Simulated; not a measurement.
# 1T-NiSe2 monolayer in a perpendicular field

What dipole does a perpendicular field induce in the 1T-NiSe2 monolayer, and does the gap follow? A positive field points along +c.

Program: an electronic-structure code. Level of theory: plane-wave DFT, PBE-D3(BJ), built-in PAW. Results are calculated unless marked as measured.

Report form: the programs' logs are mostly left out.

## Step 1: The structure

The cell holds 3 atoms: 2 Se and 1 Ni. Its edges and angles: a = 3.550 Å, b = 3.550 Å, c = 35.441 Å, α = 90.0°, β = 90.0°, γ = 120.0°. Vacuum lies along c.

## Step 2: Relaxing the slab

The starting cell is a guess, so the in-plane lattice and the atoms are relaxed first, with the slab cut off from its images along the normal.

The input, input.yaml:

```yaml
crystal:
  lattice:
    - [3.55, 0.0, 0.0]
    - [-1.775, 3.0743901834, 0.0]
    - [0.0, 0.0, 35.4414840308]
  atoms:
    - { symbol: Se, position: [0.6666666667, 0.3333333333, 0.4683776781] }
    - { symbol: Ni, position: [0.0, 0.0, 0.5] }
    - { symbol: Se, position: [0.3333333333, 0.6666666667, 0.5316223219] }
  periodic: [true, true, false]
kpoints:
  mp_grid: { grid: [12, 12, 1] }
hamiltonian:
  xc: pbe
  dispersion: d3bj
scf:
  occupations: { method: fermi_dirac, width: 0.05 }
  convergence: { dr2_threshold: 1.0e-09 }
relax:
  f_tol: 0.004
  max_steps: 90
  cell: {}
output:
  write_potential: true
  write_density: true
  volumetric_format: npy
```

Command:

```console
$ dft run input.yaml --threads 2 --pin off --max-ram 3072MiB --backend cpu --events-out ev --progress --plain --runs-dir out
```

Wall time 26 s (2 threads of Intel Xeon Platinum 8375C at 2.90GHz (Ice Lake), shared host); peak memory 0.74 GiB; 50 s of CPU time.

This run has no spin polarisation, although Ni can carry a moment.

The steps of the relaxation:

```csv
step,energy less that of the first step (eV),largest force component (eV/Å),volume (Å³)
1,0.0000,1.2618,386.81
2,-0.1466,0.0851,373.92
3,-0.1474,0.0169,374.36
4,-0.1474,0.0004,374.47
5*,-0.1471,0.0005,374.47
```

Relaxation steps marked * repeat the geometry before them on a plane-wave basis chosen anew for their cell, so energy and pressure can jump there.

Forces are held to the 12 operations that the run works with; a distortion that breaks them can't arise in this run.

```csv
cell as run,before,after,change
a (Å),3.550,3.493,-1.6 %
b (Å),3.550,3.493,-1.6 %
```

The atoms that moved most (Å, along periodic axes as changes of fractional coordinates times the final cell, across vacuum about the mean position):

```csv
atom,dx,dy,dz,length
Se1,0.000,0.000,-0.138,0.138
Se3,0.000,0.000,0.138,0.138
```

Final coordinates:

```xyz
3
Lattice="3.4929 0.0000 0.0000 -1.7464 3.0249 0.0000 0.0000 0.0000 35.4415" Properties=species:S:1:pos:R:3
Se    1.7464    1.0083   16.4621
Ni    0.0000    0.0000   17.7207
Se    0.0000    2.0166   18.9794
```

This step gave:

- energy at zero smearing: -16779.3982 eV

The lattice constant a goes from 3.550 to 3.493 Å.

## Step 3: Atoms held, field 0

A sawtooth potential applies the field, turning back in the middle of the vacuum. With the dipole correction the typed value is the field outside the slab. The induced dipole is small, so the SCF threshold is tight.

The cell differs from the one that the last finished run ended in (c 35.441 → 20.517 Å).

The input, input.yaml:

```yaml
crystal:
  lattice:
    - [3.4928868165, 0.0, 0.0]
    - [-1.7464434082, 3.0249287156, 0.0]
    - [0.0, 0.0, 20.517266056]
  atoms:
    - { symbol: Se, position: [0.6666666667, 0.3333333333, 0.4386549346] }
    - { symbol: Ni, position: [0.0, 0.0, 0.5] }
    - { symbol: Se, position: [0.3333333333, 0.6666666667, 0.5613450654] }
kpoints:
  mp_grid: { grid: [18, 18, 1] }
  band_path:
    path: [[0, 0, 0], [0.5, 0, 0], [0.33333333, 0.33333333, 0], [0, 0, 0]]
    npoints: 16
hamiltonian:
  xc: pbe
  dispersion: d3bj
scf:
  occupations: { method: fermi_dirac, width: 0.02585 }
  convergence: { dr2_threshold: 1.0e-10 }
efield:
  axis: 3
  dipole_correction: true
  ramp_position: 0.97
  ramp_width: 0.06
  amplitude: 0
output:
  dos: { projected: true, e_range: [-6, 5] }
  write_potential: true
  write_density: true
  volumetric_format: npy
  elf: true
```

Wall time 14 s (2 threads); peak memory 0.65 GiB; 27 s of CPU time.

Numbers from this step:

| Quantity | Value |
| --- | --- |
| energy at zero smearing | -16779.3995 eV |
| dipole along the normal | -7.29e-8 e·Å |
| gap along the path | 0.08738 eV |
| smallest direct gap along the path | 0.7511 eV |
| ionisation energy, upper face | 4.892 eV |
| electron affinity, upper face | 4.804 eV |
| gap, the smaller of path and mesh | 0.08738 eV |

Running mean over a fixed 2.7 Å (it still follows the layers) of the planar mean; the ramp of the sawtooth is left out. The electron's electrostatic potential energy less the Fermi level by z:

```csv
z (Å),electron's electrostatic potential energy less the Fermi level (eV)
3.0,4.87
3.5,4.87
4.0,4.87
4.5,4.87
5.0,4.87
5.5,4.86
6.0,4.82
6.5,4.65
7.0,3.94
7.5,2.44
8.0,0.680
8.5,-1.52
9.0,-4.17
9.5,-6.37
10.0,-7.12
10.5,-7.12
11.0,-6.42
11.5,-4.26
12.0,-1.61
12.5,0.614
13.0,2.38
13.5,3.89
14.0,4.64
14.5,4.81
15.0,4.86
15.5,4.87
16.0,4.87
16.5,4.87
17.0,4.87
17.5,4.87
```

The density of states has structure finer than the step of the table below, so its rows give means over 0.25 eV, whole bins alone (the curve runs from -6 to 2.05 eV). Peaks (eV: height): -5.010: 8.98, -4.100: 8.91, -3.930: 14.7, -3.740: 7.57, -2.310: 19.4, -2.030: 7.56, 0.810: 7.42.

Density of states against energy, zero at the Fermi level of the run, which the smearing sets inside the gap; means over each step:

```csv
energy (eV),density of states (states/eV a cell)
-5.75,1.52
-5.50,0.834
-5.25,1.97
-5.00,5.71
-4.75,2.78
-4.50,1.07
-4.25,2.05
-4.00,6.96
-3.75,4.58
-3.50,2.66
-3.25,2.73
-3.00,2.97
-2.75,3.11
-2.50,3.65
-2.25,7.07
-2.00,5.21
-1.75,3.79
-1.50,3.00
-1.25,2.26
-1.00,2.18
-0.75,2.21
-0.50,1.13
-0.25,0.511
0.00,0.402
0.25,3.21
0.50,2.73
0.75,4.10
1.00,2.49
1.25,2.58
1.50,0.526
1.75,0
```

Projected DOS per atom over height of the atomic layer and energy from the Fermi level. Layers: Se Ni Se from below.

Ten even steps from '0' (0.00 states/eV) to '9' (3.90 states/eV), each cell a mean:
```
000
000
212
323
222
111
000
101
212
131
161
191
191
151
141
242
282
010
222
424
000
101
```
Columns: height of the atomic layer (Å) from 9 to 11.5; rows upwards: energy from the Fermi level (eV) from -5.96 to 2.05.

Electronic bands along the path, in eV, zero at the Fermi level of the run, which the smearing sets inside the gap:

```csv
point,band 22,band 23,band 24,band 25,band 26,band 27,band 28,band 29
Γ,-1.82,-1.11,-0.02,-0.02,1.53,1.53,4.15,4.52
halfway,-2.32,-1.53,-0.96,-0.91,0.13,1.34,5.01,5.35
M,-2.41,-2.35,-2.20,-2.15,0.83,1.28,4.31,6.05
halfway,-2.66,-2.38,-1.93,-1.75,0.47,0.76,5.38,7.08
K,-3.25,-2.46,-1.78,-1.78,0.38,0.38,5.89,7.59
halfway,-2.32,-1.63,-1.60,-0.71,0.39,0.69,5.48,5.54
Γ,-1.82,-1.11,-0.02,-0.02,1.53,1.53,4.15,4.52
```

ELF in the ca plane at fractional y = 0.000, with atoms of Ni within 0.2 Å of it. It is the smooth field of the valence electrons, not physical close to the nuclei.

Ten even steps from '0' (0.00) to '9' (0.71), each cell a mean:
```
00000000000000000001223674222100000000000000
00000000000000000123432332344310000000000000
00000000000000012467875224688753100000000000
00000000000000024799997335899986310000000000
00000000000000125899997335899996310000000000
00000000000000013689986335899874200000000000
00000000000000001245663222466531000000000000
00000000000000000012322453232100000000000000
00000000000000000001224785321000000000000000
```
Columns run along c (16.0 Å, from fractional 0.08 to 0.86 of the cell), rows up along a (3.5 Å). Atoms in or near the plane, at fractional coordinates: Ni at (0.50, 0.00).

Electrostatic potential energy in the ca plane at fractional y = 0.000, with atoms of Ni within 0.2 Å of it. With pseudopotentials it is smooth inside the atoms' cores, unlike the true potential.

Ten even steps from '0' (-29 eV) to '9' (4 eV), each cell a mean:
```
99999999999999999999970000489999999999999999
99999999999999999999885113789999999999999999
99999999999999999998888777888999999999999999
99999999999999999987678888767899999999999999
99999999999999999987668888756899999999999999
99999999999999999998778888777899999999999999
99999999999999999999887546888999999999999999
99999999999999999999972000589999999999999999
99999999999999999999960000389999999999999999
```
Columns run along c (16.0 Å, from fractional 0.08 to 0.86 of the cell; values clipped at the 3rd and 97th percentile), rows up along a (3.5 Å). Atoms in or near the plane, at fractional coordinates: Ni at (0.50, 0.00).

Valence density in the ca plane at fractional y = 0.000, with atoms of Ni within 0.2 Å of it. It is the smooth field of the valence electrons, not physical close to the nuclei.

Values in e/Å³, 5 rows by 16 columns, each cell a mean:
```
 0  0  0  0  0  0  0  0  9  3  0  0  0  0  0  0
 0  0  0  0  0  0  0  0  0  0  0  0  0  0  0  0
 0  0  0  0  0  0  0  0  0  0  0  0  0  0  0  0
 0  0  0  0  0  0  0  0  1  0  0  0  0  0  0  0
 0  0  0  0  0  0  0  0 17  5  0  0  0  0  0  0
```
Columns run along c (16.0 Å, from fractional 0.08 to 0.86 of the cell), rows up along a (3.5 Å). Atoms in or near the plane, at fractional coordinates: Ni at (0.50, 0.00).

The gap is 0.09 eV, with the valence edge 4.89 eV and the conduction edge 4.80 eV under the upper vacuum level.

## Step 4: Atoms held, field 0.1 V/Å

Edit input.yaml of step 3 so:

```diff
@@ -25,5 +25,4 @@
   ramp_width: 0.06
-  amplitude: 0
+  amplitude: 0.1
 output:
-  dos: { projected: true, e_range: [-6, 5] }
   write_potential: true
@@ -31,2 +30 @@
   volumetric_format: npy
-  elf: true
```

It took 14 s on 2 threads; peak memory 0.62 GiB; 28 s of CPU time.

The dipole is 0.0289 e·Å, and the gap 0.087 eV.

## Step 5: Atoms held, field -0.1 V/Å

Edit input.yaml of step 4 so:

```diff
@@ -25,3 +25,3 @@
   ramp_width: 0.06
-  amplitude: 0.1
+  amplitude: -0.1
 output:
```

Run time: 14 s. Hardware: 2 threads; peak memory 0.62 GiB.

The dipole is -0.0289 e·Å, and the gap 0.087 eV.

## Step 6: Response, atoms held

This step: plane-wave DFT, PBE-D3(BJ), built-in PAW; response to a field along the normal, atoms held.

The dipoles give the slope, and the difference of two potentials shows where the field is screened.

Numbers from this step:

| Item | Value |
| --- | --- |
| equivalent conductor thickness p/(ε₀AE) | 4.955 Å |
| distance between the outer atoms | 2.517 Å |

The dipole of the cell by applied field:

```csv
applied field (V/Å),dipole of the cell (e·Å)
-0.1000,-0.0289
0.0000,-7.3e-8
0.1000,0.0289
```

Local field over the applied field, running mean. From the potentials at -0.1 and 0.1 V/Å; running mean over 2.5 Å. The local field over applied field by z:

```csv
z (Å),local field over applied field
4.13,0.999
4.56,0.997
4.99,0.993
5.41,0.984
5.84,0.965
6.27,0.925
6.70,0.850
7.12,0.733
7.55,0.590
7.98,0.439
8.41,0.291
8.83,0.164
9.26,0.0744
9.69,0.0266
10.12,0.00912
10.40,0.00912
10.83,0.0266
11.26,0.0744
11.68,0.164
12.11,0.291
12.54,0.439
12.97,0.590
13.39,0.733
13.82,0.850
14.25,0.925
14.68,0.965
15.10,0.984
15.53,0.993
15.96,0.997
16.39,0.999
```

Electrons, planar mean, per unit field. The induced electron density by z:

```csv
z (Å),induced electron density (e/Å³ per V/Å)
4.13,5.4e-6
4.56,1.3e-5
4.99,3.2e-5
5.41,7.6e-5
5.84,1.7e-4
6.27,3.8e-4
6.70,8.0e-4
7.12,0.00161
7.55,0.00279
7.98,0.00347
8.41,0.00205
8.83,8.7e-4
9.26,6.3e-4
9.69,1.2e-4
10.12,5.0e-5
10.40,-5.0e-5
10.83,-1.2e-4
11.26,-6.3e-4
11.68,-8.7e-4
12.11,-0.00205
12.54,-0.00347
12.97,-0.00279
13.39,-0.00161
13.82,-8.0e-4
14.25,-3.8e-4
14.68,-1.7e-4
15.10,-7.6e-5
15.53,-3.2e-5
15.96,-1.3e-5
16.39,-5.4e-6
```

The smaller of the gaps on the path and on the k-mesh, counted as 0 under 0.03 eV. The gap stays at 0.0874 eV for applied field from -0.1 to 0.1 V/Å.

By hand: between -0.1 and 0.1 V/Å the dipole changes by 0.05786 e·Å, a slope of 0.2893 e·Å²/V. A perfect conductor of thickness t has p = ε₀AEt, so t = 180.95 × 0.2893 / 10.566 = 4.96 Å (e/ε₀ = 180.95 V·Å, A in Å²).

The induced dipole is that of a conductor 4.96 Å thick.

## Step 7: Results

```
gap without field                          : 0.0874 eV
ionisation energy, upper face              : 4.89 eV
electron affinity, upper face              : 4.80 eV
equivalent conductor thickness, atoms held : 4.96 Å
```

The induced dipole equals that of a perfect conductor 4.96 Å thick, while the outer atoms lie 2.52 Å apart; an out-of-plane ε follows only once a thickness t is chosen, by 1 − 1/ε = 4.96 Å / t. The gap stays within 0.01 eV of 0.09 eV over the fields run, up to 0.1 V/Å in size. Semilocal functionals give gaps that are too small, and excitons are not included. The main runs have no spin polarisation; a magnetic state could lie lower and would change these results. Spin-orbit coupling is left out.

[Logs are printed without paths, hosts, clocks, repeated set-up lines and the standing remarks that a program may print on its own settings, such as how far it seeks lower states.]

[Hosts, paths, dates, database ids (printed as entryN), source tags and the programs' standing remarks are cut or masked in the printed files.]

[Maps of the electrostatic potential energy from the program leave out the sawtooth potential of an applied field or a dipole correction, so their vacuum need not be flat; planar profiles and work functions include it.]

[The density of states shown here was stored with 400 of the rows of the run's finer table, so its peaks can read low, often by over a quarter, or be missed, and its means over a window can be off by a tenth or more.]
